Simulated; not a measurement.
# Simulated STM of Au(110)-(3x1)-Tl surface alloy

What would an STM show on Au(110)-(3x1)-Tl surface alloy at several biases?

Main program and level: unnamed code; plane-wave DFT, PBEsol, built-in PAW, in the first sound run; inputs show where later runs differ.

Report form: the programs' logs are mostly left out.

## (1) Starting point

The cell holds 15 atoms: 14 Au and 1 Tl. Its edges and angles: a = 4.080 Å, b = 8.655 Å, c = 23.214 Å, α = 90.0°, β = 90.0°, γ = 90.0°. Vacuum lies along c.

## (2) Relaxing the slab

The structure is relaxed first, because levels and dipoles at a surface follow the positions of the outer atoms.

The input, input.yaml:

```yaml
crystal:
  lattice:
    - [4.08, 0.0, 0.0]
    - [0.0, 8.6549870017, 0.0]
    - [0.0, 0.0, 23.2139913345]
  atoms:
    - { symbol: Au, position: [0.0, 0.0, 0.3661584894] }
    - { symbol: Au, position: [0.0, 0.33333333, 0.3661584894] }
    - { symbol: Au, position: [0.0, 0.66666667, 0.3661584894] }
    - { symbol: Au, position: [0.5, 0.16666667, 0.4282976456] }
    - { symbol: Au, position: [0.5, 0.5, 0.4282976456] }
    - { symbol: Au, position: [0.5, 0.83333333, 0.4282976456] }
    - { symbol: Au, position: [0.0, 0.0, 0.4904368018] }
    - { symbol: Au, position: [0.0, 0.33333333, 0.4904368018] }
    - { symbol: Au, position: [0.0, 0.66666667, 0.4904368018] }
    - { symbol: Au, position: [0.5, 0.16666667, 0.552575958] }
    - { symbol: Au, position: [0.5, 0.5, 0.552575958] }
    - { symbol: Au, position: [0.5, 0.83333333, 0.552575958] }
    - { symbol: Au, position: [0.0, 0.0, 0.6147151142] }
    - { symbol: Au, position: [0.0, 0.33333333, 0.6147151142] }
    - { symbol: Tl, position: [0.0, 0.66666667, 0.6338415106] }
kpoints:
  mp_grid: { grid: [7, 4, 1] }
hamiltonian:
  xc: pbesol
scf:
  occupations: { method: fermi_dirac, width: 0.1 }
  convergence: { dr2_threshold: 1.0e-08 }
efield:
  axis: 3
  dipole_correction: true
  ramp_position: 0.97
  ramp_width: 0.06
relax:
  f_tol: 0.015
  max_steps: 90
  constraints: [{ sites: [0, 1, 2, 3, 4, 5] }]
output:
  write_potential: true
  write_density: true
  volumetric_format: npy
```

Launch:

```console
dft run input.yaml --threads 4 --pin off --max-ram 12288MiB --backend cpu --events-out ev --progress --plain --runs-dir out
```

The job ended after 3.6 min (4 threads of Arm Neoverse V1, shared host; peak memory 3.1 GiB; 13 min of CPU time).

Step by step:

```csv
step,energy less that of the first step (eV),largest force component (eV/Å)
1,0.0000,0.5797
2,-0.0942,0.2258
3,-0.1088,0.0496
4,-0.1094,0.0109
```

Forces are held to the 4 operations that the run works with; a distortion that breaks them can't arise in this run.

The atoms that moved most (Å):

```csv
atom,dx,dy,dz,length
Au13,0.000,0.010,-0.119,0.120
Au14,0.000,-0.010,-0.119,0.120
Au11,0.000,0.010,0.067,0.068
Au12,0.000,-0.010,0.067,0.068
Au10,0.000,0.000,0.067,0.067
Au9,0.000,0.000,0.063,0.063
Au8,0.000,0.002,-0.039,0.039
Au7,0.000,-0.002,-0.039,0.039
```

Final coordinates:

```cif
data_structure
_symmetry_space_group_name_H-M 'P 1'
_symmetry_Int_Tables_number 1
_cell_length_a 4.0800
_cell_length_b 8.6550
_cell_length_c 23.2140
_cell_angle_alpha 90.000
_cell_angle_beta 90.000
_cell_angle_gamma 90.000
_cell_volume 819.74
loop_
_atom_site_label
_atom_site_type_symbol
_atom_site_fract_x
_atom_site_fract_y
_atom_site_fract_z
_atom_site_occupancy
Au1 Au 0.00000 0.00000 0.36616 1
Au2 Au 0.00000 0.33333 0.36616 1
Au3 Au 0.00000 0.66667 0.36616 1
Au4 Au 0.50000 0.16667 0.42830 1
Au5 Au 0.50000 0.50000 0.42830 1
Au6 Au 0.50000 0.83333 0.42830 1
Au7 Au 0.00000 0.99980 0.48874 1
Au8 Au 0.00000 0.33353 0.48874 1
Au9 Au 0.00000 0.66667 0.49315 1
Au10 Au 0.50000 0.16667 0.55547 1
Au11 Au 0.50000 0.50114 0.55548 1
Au12 Au 0.50000 0.83220 0.55548 1
Au13 Au 0.00000 0.00110 0.60958 1
Au14 Au 0.00000 0.33223 0.60958 1
Tl15 Tl 0.00000 0.66667 0.63549 1
```

This step gave:

```
energy at zero smearing        : -193390.2115 eV
work function, upper face      : 4.494 eV
work function, lower face      : 5.071 eV
dipole along the normal        : 0.1127 e·Å
step between the vacuum levels : -0.5773 eV
```

The relaxation took 4 steps and lowered the energy by 0.11 eV; the largest force on the free atoms ends at 0.011 eV/Å.

The work function of the upper face is 4.49 eV.

## (3) Images and spectra

This step: plane-wave DFT, PBEsol, built-in PAW; Tersoff-Hamann images.

In the Tersoff-Hamann model the current follows the density of the states between the Fermi level and the bias, at the tip's place. That density is a faint tail, so the mesh is dense, empty bands are added and converged tightly, and narrow windows give the spectrum.

The input, input.yaml:

```yaml
crystal:
  lattice:
    - [4.08, 0.0, 0.0]
    - [0.0, 8.6549870017, 0.0]
    - [0.0, 0.0, 23.2139913345]
  atoms:
    - { symbol: Au, position: [0.0, 1.7e-09, 0.3661584894] }
    - { symbol: Au, position: [0.0, 0.3333333317, 0.3661584894] }
    - { symbol: Au, position: [0.0, 0.6666666667, 0.3661584894] }
    - { symbol: Au, position: [0.5, 0.1666666667, 0.4282976456] }
    - { symbol: Au, position: [0.5, 0.5000000017, 0.4282976456] }
    - { symbol: Au, position: [0.5, 0.8333333317, 0.4282976456] }
    - { symbol: Au, position: [0.0, -0.0001980375, 0.4887413816] }
    - { symbol: Au, position: [0.0, 0.3335313709, 0.4887413816] }
    - { symbol: Au, position: [0.0, 0.6666666667, 0.4931456182] }
    - { symbol: Au, position: [0.5, 0.1666666667, 0.5554650502] }
    - { symbol: Au, position: [0.5, 0.5011379419, 0.5554766716] }
    - { symbol: Au, position: [0.5, 0.8321953915, 0.5554766716] }
    - { symbol: Au, position: [0.0, 0.0010984159, 0.6095772348] }
    - { symbol: Au, position: [0.0, 0.3322349174, 0.6095772348] }
    - { symbol: Tl, position: [0.0, 0.6666666667, 0.6354892347] }
kpoints:
  mp_grid: { grid: [14, 8, 1] }
hamiltonian:
  xc: pbesol
scf:
  occupations: { method: fermi_dirac, width: 0.05 }
  convergence: { dr2_threshold: 1.0e-09 }
  n_extra_bands: 30
efield:
  axis: 3
  dipole_correction: true
  ramp_position: 0.97
  ramp_width: 0.06
output:
  band_densities:
    - { e_range: [-0.05, 0] }
    - { e_range: [-0.4, 0] }
    - { e_range: [-1.2, 0] }
    - { e_range: [0, 0.05] }
    - { e_range: [0, 0.4] }
    - { e_range: [0, 1.2] }
    - { e_range: [-2.0, -1.8] }
    - { e_range: [-1.8, -1.6] }
    - { e_range: [-1.6, -1.4] }
    - { e_range: [-1.4, -1.2] }
    - { e_range: [-1.2, -1.0] }
    - { e_range: [-1.0, -0.8] }
    - { e_range: [-0.8, -0.6] }
    - { e_range: [-0.6, -0.4] }
    - { e_range: [-0.4, -0.2] }
    - { e_range: [-0.2, 0.0] }
    - { e_range: [0.0, 0.2] }
    - { e_range: [0.2, 0.4] }
    - { e_range: [0.4, 0.6] }
    - { e_range: [0.6, 0.8] }
    - { e_range: [0.8, 1.0] }
    - { e_range: [1.0, 1.2] }
    - { e_range: [1.2, 1.4] }
    - { e_range: [1.4, 1.6] }
    - { e_range: [1.6, 1.8] }
    - { e_range: [1.8, 2.0] }
  band_residual_tolerance: 0.0001
  dos: { projected: true, e_range: [-5, 4] }
  write_potential: true
  write_density: true
  volumetric_format: npy
```

Run time: 4.9 min. Hardware: 4 threads; peak memory 6.6 GiB; 19 min of CPU time.

This step gave:

- energy at zero smearing: -193390.2199 eV
- work function, upper face: 4.474 eV
- work function, lower face: 5.054 eV
- dipole along the normal: 0.1131 e·Å
- decay constant at -0.05 V: 1.128 Å⁻¹
- decay constant at -0.4 V: 1.185 Å⁻¹
- decay constant at -1.2 V: 1.237 Å⁻¹
- decay constant at +0.05 V: 1.337 Å⁻¹
- decay constant at +0.4 V: 1.087 Å⁻¹
- decay constant at +1.2 V: 1.073 Å⁻¹
- step between the vacuum levels: -0.5797 eV

Tip height over the top atom over a1 and a2. Constant current at the density 2.762e-06 e/Å^3, sample bias +0.05 V.

Ten even steps from '0' (2.12 Å) to '9' (3.59 Å), each cell a mean:
```
555544433322110001122333444555
665555444322110001122344455556
777666555432210001223455566677
888877766543211011234566777888
998888776654321012345667788889
999998887665320002356678889999
999999887765420002456778899999
999999887765420002456778899999
999998887665320002356678889999
998888776654321012345667788889
888777766543211011234566777788
766666554432210001223445566666
655555444322110001122344455555
555544433322110001122333444555
444444333221100000112233344444
444444333221110001112233344444
444443333221110001112233334444
444443333221110001112233334444
444443333221110001112233334444
444443333221110001112233334444
444444333221110001112233344444
444444333221100000112233344444
```
Columns: a1 from 0 to 0.967; rows upwards: a2 from 0 to 0.967.

Tip height over the top atom over a1 and a2. Constant current at the density 1.090e-05 e/Å^3, sample bias -0.05 V.

Ten even steps from '_' (2.05 Å) to '@' (3.45 Å), each cell a mean:
```
++++++++============----------------------============++++++
********++++++++++++++==================++++++++++++++******
##########**************++++++++++++++**************########
%%%%%%%%%%%%######################################%%%%%%%%%%
@@@@@@@@%%%%%%%%%%%%%%%%%%%%%%%%%%%%%%%%%%%%%%%%%%%%%%@@@@@@
@@@@@@@@@@@@@@@@@@@@%%%%%%%%%%%%%%%%%%%%%%@@@@@@@@@@@@@@@@@@
@@@@@@@@@@@@@@@@@@@@@@@@@@@@@@@@@@@@@@@@@@@@@@@@@@@@@@@@@@@@
@@@@@@@@@@@@@@@@@@@@@@@@@@@@@@@@@@@@@@@@@@@@@@@@@@@@@@@@@@@@
@@@@@@@@@@@@@@@@@@@@%%%%%%%%%%%%%%%%%%%%%%@@@@@@@@@@@@@@@@@@
@@@@@@%%%%%%%%%%%%%%%%%%%%%%######%%%%%%%%%%%%%%%%%%%%%%@@@@
%%%%%%%%%%%%######################################%%%%%%%%%%
######****************++++++++++++++++++****************####
******++++++++++++++======================++++++++++++++****
++++++==============----------------------==============++++
========------------::::::::::::::::::::::------------======
----------::::::::::......................::::::::::--------
::::::::::::..........__________________..........::::::::::
................______________________________..............
................______________________________..............
::::::::::::..........__________________..........::::::::::
----------::::::::::......................::::::::::--------
========------------::::::::::::::::::::::------------======
```
Columns: a1 from 0 to 0.967; rows upwards: a2 from 0 to 0.967.

Tip height over the top atom over a1 and a2. Constant current at the density 3.999e-05 e/Å^3, sample bias -0.4 V.

Ten even steps from '0' (2.07 Å) to '9' (3.49 Å), each cell a mean:
```
555554444433333333333444445555
555555555444443334444455555555
666666666555544444555566666666
888877777666666566666677777888
998888888777776667777788888889
999999988888777777788888999999
999999999888887778888899999999
999999999888887778888899999999
999999988888777777788888999999
888888888777766666777788888888
888777777666665556666677777788
666666665555544444555556666666
555555554444433333444445555555
555544444433333333333444444555
444444433332222222223333444444
444333333222111111122233333344
333333222211100000111222233333
332222221110000000001112222223
332222221110000000001112222223
333333222211100000111222233333
444333333222111111122233333344
444444433332222222223333444444
```
Columns: a1 from 0 to 0.967; rows upwards: a2 from 0 to 0.967.

Tip height over the top atom over a1 and a2. Constant current at the density 2.142e-06 e/Å^3, sample bias -1.2 V.

Ten even steps from '_' (4.24 Å) to '@' (4.78 Å), each cell a mean:
```
------------::::::::......................::::::::----------
==========--------::::::::::::::::::::::::::--------========
++++++++++++========----------------------========++++++++++
######**********++++++==================++++++**********####
%%%%%%%%%%########******++++++++++++++******########%%%%%%%%
@@@@@@@@@@%%%%%%%%######**************######%%%%%%%%@@@@@@@@
@@@@@@@@@@@@@@%%%%%%######################%%%%%%@@@@@@@@@@@@
@@@@@@@@@@@@@@%%%%%%######################%%%%%%@@@@@@@@@@@@
@@@@@@@@@@%%%%%%########**************########%%%%%%@@@@@@@@
%%%%%%%%%%######********++++++++++++++********######%%%%%%%%
######**********++++++==================++++++**********####
++++++++++========----------::::::----------========++++++++
========----------::::::::::::..::::::::::::----------======
----------::::::::::......................::::::::::--------
::::::::::::::..........______________..........::::::::::::
::::::::::::..........__________________..........::::::::::
::::::::..........__________________________..........::::::
::::::............__________________________............::::
::::::............__________________________............::::
::::::::..........__________________________..........::::::
::::::::::::..........__________________..........::::::::::
::::::::::::::..........______________..........::::::::::::
```
Columns: a1 from 0 to 0.967; rows upwards: a2 from 0 to 0.967.

Density over a1 and a2. Constant height 4.5 Å over the top atom, sample bias -0.05 V.

Ten even steps from '0' (0.94 × 1e-7 e/Å³) to '9' (8.37 × 1e-7 e/Å³), each cell a mean:
```
222221111111111111111111112222
333332222222222222222222223333
444444444433333333333444444444
666666555555555555555555566666
777777777776666666667777777777
999998888888888888888888889999
999999999998888888889999999999
999999999998888888889999999999
999888888888877777888888888899
777777777766666666666777777777
666665555555555555555555556666
444444443333333333333334444444
333322222222222222222222222333
211111111111111111111111111111
111111110000000000000001111111
000000000000000000000000000000
000000000000000000000000000000
000000000000000000000000000000
000000000000000000000000000000
000000000000000000000000000000
000000000000000000000000000000
111111111000000000000011111111
```
Columns: a1 from 0 to 0.967; rows upwards: a2 from 0 to 0.967.

Table of local density of states 4 A over the top atom by energy, zero at the Fermi level; values in e/(Å³ eV):

```csv
energy (eV),mean over the cell,over Tl (atom 15),over Au (atom 13)
-1.90,5.7e-6,1.8e-5,3.5e-6
-1.70,6.2e-6,1.8e-5,3.5e-6
-1.50,2.6e-6,7.4e-6,1.8e-6
-1.30,3.4e-6,1.0e-5,2.4e-6
-1.10,3.1e-6,2.6e-6,4.4e-6
-0.90,5.6e-6,7.4e-6,6.4e-6
-0.70,4.3e-6,7.3e-6,4.6e-6
-0.50,5.2e-6,1.6e-5,3.8e-6
-0.30,5.3e-6,1.4e-5,4.0e-6
-0.10,1.4e-5,4.0e-5,6.0e-6
-0.03,2.3e-5,5.8e-5,1.1e-5
0.03,3.9e-6,1.8e-5,2.9e-6
0.10,2.2e-5,6.4e-5,1.1e-5
0.30,2.4e-5,5.5e-5,1.7e-5
0.50,1.6e-5,3.6e-5,1.4e-5
0.70,2.2e-5,4.4e-5,2.1e-5
0.90,1.0e-5,2.0e-5,1.1e-5
1.10,2.8e-5,3.4e-5,3.2e-5
1.30,4.4e-5,4.7e-5,5.6e-5
1.50,4.4e-5,7.0e-5,4.8e-5
1.70,4.6e-5,1.1e-4,3.9e-5
1.90,3.8e-5,1.0e-4,2.1e-5
```

States from -0.05 to 0 eV. The planar mean of the window's density by height over the top atom:

```csv
height over the top atom (Å),planar mean of the window's density (e/Å³)
1.50,2.6e-4
1.75,1.6e-4
2.00,9.4e-5
2.25,5.6e-5
2.50,3.3e-5
2.75,1.9e-5
3.00,1.1e-5
3.25,6.3e-6
3.50,3.6e-6
3.75,2.0e-6
4.00,1.2e-6
4.25,6.6e-7
4.50,3.7e-7
4.75,2.1e-7
5.00,1.2e-7
5.25,6.8e-8
5.50,3.9e-8
5.75,2.2e-8
6.00,1.2e-8
6.25,7.0e-9
6.50,4.0e-9
6.75,2.2e-9
```

Projected DOS per atom over height of the atomic layer and energy from the Fermi level. Layers: Au3 Au3 Au3 Au3 Au2 Tl from below.

Ten even steps from '0' (0.12 states/eV) to '9' (3.48 states/eV), each cell a mean:
```
000001
000001
000002
000002
000001
000001
000001
000001
000001
000001
000001
000001
000000
222110
976451
954680
855670
845581
635460
766670
555650
475760
```
Columns: height of the atomic layer (Å) from 8.5 to 14.8 (not evenly spaced); rows upwards: energy from the Fermi level (eV) from -4.97 to 3.92.

Band density in the cb plane at fractional x = 0.000, with atoms of Au and Tl within 0.2 Å of it.

Ten steps, logarithmic in the rise over the least value, from '0' (0.00 × 1e-3 Å⁻³) to '9' (8.83 × 1e-3 Å⁻³), each cell a mean:
```
24565887533568986435798765321000000000000000
23556765433567765445666665321000000000000000
23455554333456554445566665431100000000000000
23455554333455554445566665432100000000000000
23455554333455554445566666543110000000000000
24566775433457765444445666653210000000000000
34666886434558975544336656653210000000000000
34676897534558986544236656654210000000000000
34666886434558975544336656653210000000000000
24566675433456755444555666643210000000000000
23455554333455554445566666542100000000000000
23455554333455554445566665432100000000000000
23455554333456554445566665421100000000000000
23566775433567775435677665321000000000000000
24566897533569986436898765321000000000000000
24566896534689975436897664321000000000000000
23566775434677865445776654210000000000000000
23456665433556655445565543210000000000000000
13455655433455554445555432110000000000000000
23455655433455554445555442110000000000000000
23456665433566655445566543210000000000000000
24566786434678865445776654210000000000000000
24576897534689976436898665321000000000000000
```
Columns run along c (16.0 Å, from fractional 0.28 to 0.97 of the cell), rows up along b (8.7 Å). Atoms in or near the plane, at fractional coordinates: Au at (0.37, 0.00), Au at (0.37, 0.33), Au at (0.37, 0.67), Au at (0.49, 0.00), Au at (0.49, 0.33), Au at (0.49, 0.67), Au at (0.61, 0.00), Au at (0.61, 0.33), Tl at (0.64, 0.67).

Band density in the cb plane at fractional x = 0.000, with atoms of Au and Tl within 0.2 Å of it.

Ten steps, logarithmic in the rise over the least value, from '0' (0.000 Å⁻³) to '9' (0.054 Å⁻³), each cell a mean:
```
24566897534678986336798765321000000000000000
23555785433557765334667654321000000000000000
23455554333445544334555554321000000000000000
12345554323344444334455554321100000000000000
12345554333345554433445565432100000000000000
13455775433456765443345566543100000000000000
23455785423458875443235556653210000000000000
23455896423459985443235346653210000000000000
23455785323457875443335556653210000000000000
13455675433456655443345666543100000000000000
12345554333344544434445565432100000000000000
12345554323344444334455554321000000000000000
23455665333455554334555554321000000000000000
23565786433567775335677654321000000000000000
24576897634679986336898765321000000000000000
24677997634689876336898765321000000000000000
24566785434578764336776664310000000000000000
23456665433456543334555543210000000000000000
23455655433344433233444443210000000000000000
23455655433344433233444443210000000000000000
23566675433456643335665553210000000000000000
24566886434678765336886664310000000000000000
24677998634789986336898765321000000000000000
```
Columns run along c (16.0 Å, from fractional 0.28 to 0.97 of the cell), rows up along b (8.7 Å). Atoms in or near the plane, at fractional coordinates: Au at (0.37, 0.00), Au at (0.37, 0.33), Au at (0.37, 0.67), Au at (0.49, 0.00), Au at (0.49, 0.33), Au at (0.49, 0.67), Au at (0.61, 0.00), Au at (0.61, 0.33), Tl at (0.64, 0.67).

(Continued in part 2 of 2.)

[Logs are printed without paths, hosts, clocks, repeated set-up lines and the standing remarks that a program may print on its own settings, such as how far it seeks lower states.]

[Hosts, paths, dates, database ids (printed as entryN), source tags and the programs' standing remarks are cut or masked in the printed files.]
